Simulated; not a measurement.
**Gap series from Os(0001) / 4.0 Å vacuum / Os(0001)**

The current across several gaps between the same faces, first Os(0001) / 4.0 Å vacuum / Os(0001).

Program: an electronic-structure code. Level of theory: plane-wave DFT, PBE, PAW files; density and current solved under bias between two reservoirs (Landauer), atoms on ideal sites; PAW set soft_1. Results are calculated unless marked as measured.

### 1. The structure

The cell holds 24 atoms: 24 Os. Its edges and angles: a = 2.734 Å, b = 2.734 Å, c = 65.517 Å, α = 90.0°, β = 90.0°, γ = 120.0°. It derives from Os. Regions: left lead, 12 atoms (12 Os); right lead, 12 atoms (12 Os). Vacuum lies along c.

### 2. The sweep at 4.0 Å

The density is solved on a 8×8 mesh with one point along the slab's normal, since vacuum closes the cell; the transmission takes a finer 24×24 mesh, because tunnelling weighs small parts of the zone. The current is taken at 300 K, and the energy step of 0.036 eV resolves that Fermi function; the density is filled with the wider smearing of 0.1 eV, which the coarser mesh needs. The outer part of each lead acts as a reservoir.

File input.yaml:

```yaml
crystal:
  lattice:
    - [2.7341, 0.0, 0.0]
    - [-1.36705, 2.3678000565, 0.0]
    - [0.0, 0.0, 65.5167]
  atoms:
    - { symbol: Os, position: [0.3333333333, 0.6666666667, 0.1068429881] }
    - { symbol: Os, position: [0.6666666667, 0.3333333333, 0.1398093921] }
    - { symbol: Os, position: [0.3333333333, 0.6666666667, 0.1727757961] }
    - { symbol: Os, position: [0.6666666667, 0.3333333333, 0.2057422001] }
    - { symbol: Os, position: [0.3333333333, 0.6666666667, 0.2387086041] }
    - { symbol: Os, position: [0.6666666667, 0.3333333333, 0.2716750081] }
    - { symbol: Os, position: [0.3333333333, 0.6666666667, 0.304641412] }
    - { symbol: Os, position: [0.6666666667, 0.3333333333, 0.337607816] }
    - { symbol: Os, position: [0.3333333333, 0.6666666667, 0.37057422] }
    - { symbol: Os, position: [0.6666666667, 0.3333333333, 0.403540624] }
    - { symbol: Os, position: [0.3333333333, 0.6666666667, 0.436507028] }
    - { symbol: Os, position: [0.6666666667, 0.3333333333, 0.469473432] }
    - { symbol: Os, position: [0.6666666667, 0.3333333333, 0.530526568] }
    - { symbol: Os, position: [0.3333333333, 0.6666666667, 0.563492972] }
    - { symbol: Os, position: [0.6666666667, 0.3333333333, 0.596459376] }
    - { symbol: Os, position: [0.3333333333, 0.6666666667, 0.62942578] }
    - { symbol: Os, position: [0.6666666667, 0.3333333333, 0.662392184] }
    - { symbol: Os, position: [0.3333333333, 0.6666666667, 0.695358588] }
    - { symbol: Os, position: [0.6666666667, 0.3333333333, 0.7283249919] }
    - { symbol: Os, position: [0.3333333333, 0.6666666667, 0.7612913959] }
    - { symbol: Os, position: [0.6666666667, 0.3333333333, 0.7942577999] }
    - { symbol: Os, position: [0.3333333333, 0.6666666667, 0.8272242039] }
    - { symbol: Os, position: [0.6666666667, 0.3333333333, 0.8601906079] }
    - { symbol: Os, position: [0.3333333333, 0.6666666667, 0.8931570119] }
kpoints:
  mp_grid: { grid: [8, 8, 1] }
hamiltonian:
  xc: pbe
  pseudopotentials: { kind: paw, paw: { folder: soft_1 } }
scf:
  occupations: { method: fermi_dirac, width: 0.1 }
  max_iter: 80
output:
  current_voltage:
    leads: [[5, 7], [17, 19]]
    bias: [0.4, 0.8]
    kmesh: [24, 24]
    de: 0.036
    electrode_ends: [11, 12]
  write_potential: true
  write_density: true
  volumetric_format: npy
  elf: true
```

The run is started by

```bash
dft run input.yaml --threads 4 --pin off --max-ram 15360MiB --backend cpu --events-out ev --progress --plain --runs-dir out
```

Numbers of over 12 decimals in the logs are rounded to 6 here.

Log:

```text
Engine: dft, aarch64-unknown-linux-gnu
Pseudopotentials: kind: paw
Pseudopotential: Os, paw, valence charge 16, recommended cutoff 420 eV (normal), soft_1/Os.paw
Functional definition: PBE
  parameter kappa = 0.804
  parameter beta = 0.066725
  exchange = pbe_x(kappa = kappa, mu = beta*pi^2/3)
  correlation = pbe_c(beta = beta)
Crystal: 24 atoms, lattice volume = 424.142 Å³
Basis set: ecut = 420 eV, 8337 PW (Γ)
Bands: 231, of which v1, the nominal top of the filled ones, is band 192 counted from 1 (191 counted from 0)
Symmetry: 12 space group operations
Space group: P-6m2 (ITA 187), of the structure as read, at distance tolerance 7.5e-5 Å
k-points: 10 of 64 (time reversal used)
Non-local potential: Os, projectors of the file, l = 0: 3, l = 1: 2, l = 2: 2, l = 3: 1
PAW form: soft (Blöchl's): semilocal exchange-correlation on the pseudo side does not see the compensation charge
PAW one-centre angular grid: Os, 590 points (default); XC on 64 Gauss nodes
Initial density: superposition of atomic densities (neutral atoms: chi_scale 0, normalization atom)
Initial wavefunctions: pseudopotential atomic-orbital guess
Functional: x = pbe(κ = 0.804, μ = 0.219515), c = pbe(β = 0.066725)
SCF iter   1: F=—  HF=-273262.310371 eV  |F-HF|=—  |Δ(HF+E_count)|=         —  Δρ=5.46e-2  dr2=4.10e1  ethr=3.10e-3  ⟨swp⟩=7.0  Hψ=8938  notcnv=0  defer=17
preconditioner: auto → LDOS  [metal: Δε(μ)=0.047 eV  Ē_g=6.199 eV  σ=0.100 eV  W_gap=0.12  n_scr=108 (ndim 8)  ℏωp=25.0 eV  f_vac=0.171  D(μ)=12.55/eV (n_scr^D=48)  β→1.0]
SCF iter   2: F=—  HF=-273261.484461 eV  |F-HF|=—  |Δ(HF+E_count)|=   8.26e-1  Δρ=4.32e-2  dr2=1.15e1  ethr=3.10e-3  ⟨swp⟩=3.1  Hψ=5710  notcnv=0  defer=19
SCF iter   3: F=—  HF=-273258.069726 eV  |F-HF|=—  |Δ(HF+E_count)|=    3.41e0  Δρ=8.39e-3  dr2=1.10e0  ethr=3.01e-3  ⟨swp⟩=3.4  Hψ=5208  notcnv=0  defer=24
SCF iter   4: F=—  HF=-273257.877596 eV  |F-HF|=—  |Δ(HF+E_count)|=   1.92e-1  Δρ=2.61e-3  dr2=6.83e-2  ethr=2.87e-4  ⟨swp⟩=2.7  Hψ=4381  notcnv=0  defer=24
SCF iter   5: F=—  HF=-273257.860877 eV  |F-HF|=—  |Δ(HF+E_count)|=   1.67e-2  Δρ=6.11e-4  dr2=2.61e-3  ethr=1.78e-5  ⟨swp⟩=2.7  Hψ=3925  notcnv=0  defer=24
SCF iter   6: F=—  HF=-273257.861207 eV  |F-HF|=—  |Δ(HF+E_count)|=   3.30e-4  Δρ=3.02e-4  dr2=9.60e-4  ethr=6.81e-7  ⟨swp⟩=3.1  Hψ=4430  notcnv=0  defer=24
SCF iter   7: F=—  HF=-273257.861326 eV  |F-HF|=—  |Δ(HF+E_count)|=   1.19e-4  Δρ=1.03e-4  dr2=2.90e-4  ethr=2.50e-7  ⟨swp⟩=2.6  Hψ=3461  notcnv=0  defer=24
SCF iter   8: F=—  HF=-273257.861355 eV  |F-HF|=—  |Δ(HF+E_count)|=   2.93e-5  Δρ=5.02e-5  dr2=2.77e-5  ethr=7.55e-8  ⟨swp⟩=2.4  Hψ=3433  notcnv=0  defer=24
SCF iter   9: F=—  HF=-273257.861780 eV  |F-HF|=—  |Δ(HF+E_count)|=   4.25e-4  Δρ=2.66e-5  dr2=7.56e-6  ethr=7.21e-9  ⟨swp⟩=3.0  Hψ=3775  notcnv=0  defer=24
SCF iter  10: F=—  HF=-273257.861781 eV  |F-HF|=—  |Δ(HF+E_count)|=   5.93e-7  Δρ=8.33e-6  dr2=1.25e-6  ethr=1.97e-9  ⟨swp⟩=2.6  Hψ=3549  notcnv=0  defer=24
SCF iter  11: F=—  HF=-273257.861781 eV  |F-HF|=—  |Δ(HF+E_count)|=   2.02e-7  Δρ=3.34e-6  dr2=1.97e-7  ethr=3.25e-10  ⟨swp⟩=2.2  Hψ=3310  notcnv=0  defer=24
SCF iter  12: F=-273257.861781 eV  HF=-273257.861781 eV  |F-HF|=1.64e-8  |Δ(HF+E_count)|=   2.00e-8  Δρ=1.50e-6  dr2=2.84e-8  ethr=2.60e-11  ⟨swp⟩=8.4  Hψ=6123  notcnv=0
SCF 1 converged in 12 iterations: F = -273257.861781 eV  dr2 = 2.84e-8
  greatest PAW one-centre occupation: 1.000 electrons in one spin orbital (limit 2), on the Os atom at site 20 (counted from 0), in its partial waves of l = 0
bias +0 V, iteration  1: dr2 2.11e-1 eV, mean Fermi level 19.4685 eV
bias +0 V, iteration  2: dr2 1.08e-2 eV, mean Fermi level 19.4703 eV
bias +0 V, iteration  3: dr2 1.14e-3 eV, mean Fermi level 19.4710 eV
bias +0 V, iteration  4: dr2 1.27e-4 eV, mean Fermi level 19.4714 eV
bias +0 V, iteration  5: dr2 7.71e-6 eV, mean Fermi level 19.4716 eV
bias +0 V, iteration  6: dr2 5.18e-7 eV, mean Fermi level 19.4717 eV
bias +0 V, iteration  7: dr2 4.68e-8 eV, mean Fermi level 19.4717 eV
bias +0.4 V, iteration  1: dr2 1.52e2 eV, mean Fermi level 19.4827 eV
bias +0.4 V, iteration  2: dr2 3.04e1 eV, mean Fermi level 19.4751 eV
bias +0.4 V, iteration  3: dr2 7.26e-2 eV, mean Fermi level 19.4733 eV
bias +0.4 V, iteration  4: dr2 3.27e-3 eV, mean Fermi level 19.4733 eV
bias +0.4 V, iteration  5: dr2 4.35e-4 eV, mean Fermi level 19.4733 eV
bias +0.4 V, iteration  6: dr2 6.95e-6 eV, mean Fermi level 19.4733 eV
bias +0.4 V, iteration  7: dr2 1.05e-6 eV, mean Fermi level 19.4733 eV
bias +0.4 V, iteration  8: dr2 9.31e-8 eV, mean Fermi level 19.4733 eV
bias +0.8 V, iteration  1: dr2 3.27e-1 eV, mean Fermi level 19.4782 eV
bias +0.8 V, iteration  2: dr2 5.04e-2 eV, mean Fermi level 19.4788 eV
bias +0.8 V, iteration  3: dr2 7.92e-4 eV, mean Fermi level 19.4788 eV
bias +0.8 V, iteration  4: dr2 1.53e-4 eV, mean Fermi level 19.4787 eV
bias +0.8 V, iteration  5: dr2 4.12e-4 eV, mean Fermi level 19.4781 eV
bias +0.8 V, iteration  6: dr2 5.28e-6 eV, mean Fermi level 19.4784 eV
bias +0.8 V, iteration  7: dr2 8.38e-7 eV, mean Fermi level 19.4785 eV
bias +0.8 V, iteration  8: dr2 8.04e-8 eV, mean Fermi level 19.4785 eV
transmission: 280 of 2684 steps passed
transmission: 544 of 2684 steps passed
[...]
transmission: 2684 of 2684 steps passed
WARN: The output density's exchange-correlation potential varies sharply where the density is thin. Do not read a vacuum level from v_tot or v_xc, or from such a field of the output density. On a cell that repeats whose density bears no net charge and no dipole along the vacuum's axis use v_es (v_loc + v_h of the components); under efield.dipole_correction with no amplitude use v_es + v_field, which holds any externa [...]
SCF converged after 12 iterations
Free energy (F): -273257.861781 eV
Harris-Foulkes:  -273257.861781 eV  (|F-HF|=1.64e-8)
Internal energy: -273257.356402 eV  (E = F + TS)
E sigma→0 (E₀):  -273257.609092 eV
Entropy (-TS):   -0.505379 eV (-21.057 meV/atom)
Fermi energy:    19.461180 eV
--- Per-component energies (eV) ---
  E_band       = -4027.134144
  E_kinetic    = 11799.028499
  E_local      = -664332.586243  (includes V_loc(G=0)·N_el)
  E_nonlocal   = 4708.968972
  E_hartree    = 327847.011708
  E_xc         = -5608.894367
  E_vxc        = -5904.294052  (∫ρ·V_xc dr)
  E_paw        = -217131.418960  (= ΣΔE_a)
  E_vpaw       = -5992.377002  (= ΣTr[D̂ρ^β])
  E_aug_tail   = 0.010534  (compensation charges beyond the density's cutoff)
  E_ewald      = 269460.523456
  E_smearing   = -0.505379  (= −TS)
  E_closure    = 0.000000  (closes the sum)
  Σ components = -273257.861781   (vs F -273257.861781, Δ=0.00e0)
--- Band table (eV; the first three rows and the last of 10) ---
  k-point 0: bands = [... 188 lower, 18.0797, 18.0800, 18.0800, 18.1869, 18.3952, 18.3952, 18.3962, 18.3962, ... 35 higher]
  k-point 1: bands = [... 188 lower, 17.7022, 17.7988, 17.7997, 17.9401, 17.9415, 18.0975, 18.0986, 18.2167, ... 35 higher]
  k-point 2: bands = [... 188 lower, 18.5895, 18.6700, 18.6703, 18.7632, 18.7756, 18.8985, 19.0129, 19.0195, ... 35 higher]
  k-point 9: bands = [... 188 lower, 20.2311, 20.4414, 20.4417, 20.6040, 20.8213, 20.8237, 20.8672, 20.8742, ... 35 higher]
--- Current–voltage curve ---
  leads      : [5, 7] from 7.00 to 30.76 and [17, 19] from 34.76 to 58.52 Å, reservoirs outside 22.12 and 43.40
  electrodes : end at 30.76 and 34.76 Å
  density    : 255 bands, filled at a thermal energy of 1.000e-1 eV; current at 300 K
  bias (V)   current (A)   every other point   every other energy   edges, levels   drop (V)   electrons moved   misfit (meV)   iterations
        +0      0.0000e0            0.0000e0             0.0000e0        0.0000e0     +0.000            0.00e0           88.4   7
      +0.4     6.5532e-6           6.9020e-6            6.5528e-6       5.0523e-9     +0.309           1.48e-3          116.7   8
      +0.8     1.3216e-5           1.3000e-5            1.3213e-5       1.2399e-7     +0.636           5.69e-3          122.7   8
  At 0 V the conductance is 1.7065e-5 S, 2.6361e14 S/m².
```

Elapsed: 9.8 min, on 4 threads of Arm Neoverse V1, shared host; peak memory 3 GiB; 30 min of CPU time.

This step gave:

```yaml
free_energy: -273257.8618 eV
energy_at_zero_smearing: -273257.6091 eV
fermi_energy: 19.46 eV
conductance_at_0_v: 2.64e14 S/m²
conductance_at_0_v_per_cell: 0.2203 G₀
current_at_0p4_v: 6.55e-6 A
voltage_drop_at_0p4_v: 0.3093 V
current_at_0p8_v: 1.32e-5 A
voltage_drop_at_0p8_v: 0.6363 V
cell_area: 6.474 Å²
i_v_at_the_lowest_positive_bias_per_cell: 0.2114 G₀
```

Cell area 6.474 Å². Current through one cell, I against bias:

```
bias (V)  current through one cell, I (μA)
   0.000                                 0
   0.400                              6.55
   0.800                              13.2
```

Curves for up to five of the biases; the window between the two Fermi levels is ±V/2. Table of transmission per spin, zone mean by energy, zero at the mean Fermi level; read off at these points:

```
energy (eV)    0 V  0.4 V  0.8 V
     -0.684      -      -  0.133
     -0.612      -      -  0.165
     -0.540      -      -  0.156
     -0.504      -      -  0.154
     -0.432      -  0.162  0.155
     -0.360      -  0.152  0.176
     -0.288  0.229  0.209  0.163
     -0.252  0.250  0.213  0.175
     -0.216  0.227  0.219  0.199
     -0.180  0.218  0.202  0.223
     -0.108  0.190  0.198  0.239
     -0.036  0.209  0.214  0.241
      0.000  0.213  0.204  0.223
      0.036  0.226  0.214  0.216
      0.108  0.255  0.218  0.213
      0.180  0.273  0.217  0.214
      0.216  0.274  0.237  0.212
      0.252  0.299  0.257  0.212
      0.288  0.281  0.260  0.219
      0.360      -  0.244  0.239
      0.432      -  0.254  0.263
      0.504      -      -  0.261
      0.540      -      -  0.264
      0.612      -      -  0.291
      0.684      -      -  0.189
```

Table of open channels of the leads at 0 V, zone mean by energy, zero at the Fermi level:

```
energy (eV)  channels left  channels right
     -0.288           1.28            1.28
     -0.252           1.26            1.26
     -0.216           1.26            1.26
     -0.180           1.22            1.22
     -0.144           1.16            1.16
     -0.108           1.16            1.16
     -0.072           1.17            1.17
     -0.036           1.17            1.17
      0.000           1.20            1.20
      0.036           1.20            1.20
      0.072           1.18            1.18
      0.108           1.24            1.24
      0.144           1.30            1.30
      0.180           1.28            1.28
      0.216           1.20            1.20
      0.252           1.20            1.20
      0.288           1.20            1.20
```

Hartree potential energy less that at 0 V, planar mean against z:

```
z (Å)  0.4 V (eV)  0.8 V (eV)
    0     -9.2e-4      0.0044
    2      0.0765       0.159
    4       0.153       0.311
    6       0.204       0.411
    8       0.202       0.408
   10       0.201       0.405
   12       0.197       0.398
   14       0.191       0.387
   16       0.181       0.370
   18       0.169       0.346
   20       0.167       0.338
   22       0.150       0.302
   24       0.149       0.298
   26       0.136       0.278
   28       0.123       0.273
   30       0.129       0.277
   32      0.0322      0.0985
   34     -0.0862      -0.215
   36      -0.107      -0.245
   38      -0.118      -0.265
   40      -0.138      -0.298
   42      -0.157      -0.329
   44      -0.159      -0.330
   46      -0.166      -0.338
   48      -0.173      -0.352
   50      -0.182      -0.365
   52      -0.190      -0.380
   54      -0.195      -0.387
   56      -0.198      -0.393
   58      -0.199      -0.395
   60      -0.196      -0.388
   62      -0.135      -0.265
   64     -0.0594      -0.112
```

Electrostatic potential energy in the ca plane at fractional y = 0.333, with atoms of Os within 0.2 Å of it. With pseudopotentials it is smooth inside the atoms' cores, unlike the true potential.

Ten even steps from '0' (-57 eV) to '9' (25 eV), each cell a mean:
```
32478888898632478888898532589888899999999999
00158999997300168999997200268999999999999999
00048999997200158999996200168999999999999999
10258998997300268988997300268999999999999999
44588877888744588877888644689877899999999999
87899865789887898765789887898765789999999999
88999755689988998755689988998755789999999999
77889866789877888866789877898766799999999999
```
Columns run along c (16.0 Å, from fractional 0.73 to 0.97 of the cell; values clipped at the 3rd and 97th percentile), rows up along a (2.7 Å). Atoms in or near the plane, at fractional coordinates: Os at (0.73, 0.67), Os at (0.79, 0.67), Os at (0.86, 0.67).

Valence density in the ca plane at fractional y = 0.333, with atoms of Os within 0.2 Å of it. It is the smooth field of the valence electrons, not physical close to the nuclei.

Ten even steps from '0' (0.0 e/Å³) to '9' (8.3 e/Å³), each cell a mean:
```
34210000000134200000000134200000000000000000
78620000000378510000001488510000000000000000
99720000001499620000001599610000000000000000
78510000000377510000000377410000000000000000
23100000000123100000000122100000000000000000
00000011100000000011100000000011000000000000
00000012100000000012100000000122100000000000
01000011100001000011000000000011000000000000
```
Columns run along c (16.0 Å, from fractional 0.73 to 0.97 of the cell), rows up along a (2.7 Å). Atoms in or near the plane, at fractional coordinates: Os at (0.73, 0.67), Os at (0.79, 0.67), Os at (0.86, 0.67).

ELF in the ca plane at fractional y = 0.333, with atoms of Os within 0.2 Å of it. It is the smooth field of the valence electrons, not physical close to the nuclei.

Ten even steps from '0' (0.00) to '9' (0.59), each cell a mean:
```
89755544565689756544565689756545555421000000
99965655554899965655555899955556666421000000
97974655554988964655555988965556776421000000
99965654555899965554555899955555665421000000
78656555555578656555555578656555554321000000
55555466545555555466545555455566543321000000
56554467545556554467545555554567543321000000
55555456545455555456555455455456544321000000
```
Columns run along c (16.0 Å, from fractional 0.73 to 0.97 of the cell), rows up along a (2.7 Å). Atoms in or near the plane, at fractional coordinates: Os at (0.73, 0.67), Os at (0.79, 0.67), Os at (0.86, 0.67).

I/V at 0.4 V is 0.2114 G0 per cell.

By hand: at 0.8 V the transmission averages 0.212 per spin between −V/2 and V/2, so I ≈ G0 T V = 7.748×10⁻⁵ S × 0.212 × 0.8 V = 1.3e-5 A, against 1.3e-5 A from the program's sum.

(Continued in part 2 of 2.)

[Logs are printed without paths, hosts, clocks, repeated set-up lines and the standing remarks that a program may print on its own settings, such as how far it seeks lower states.]

[Hosts, paths, dates, database ids (printed as entryN), source tags and the programs' standing remarks are cut or masked in the printed files.]
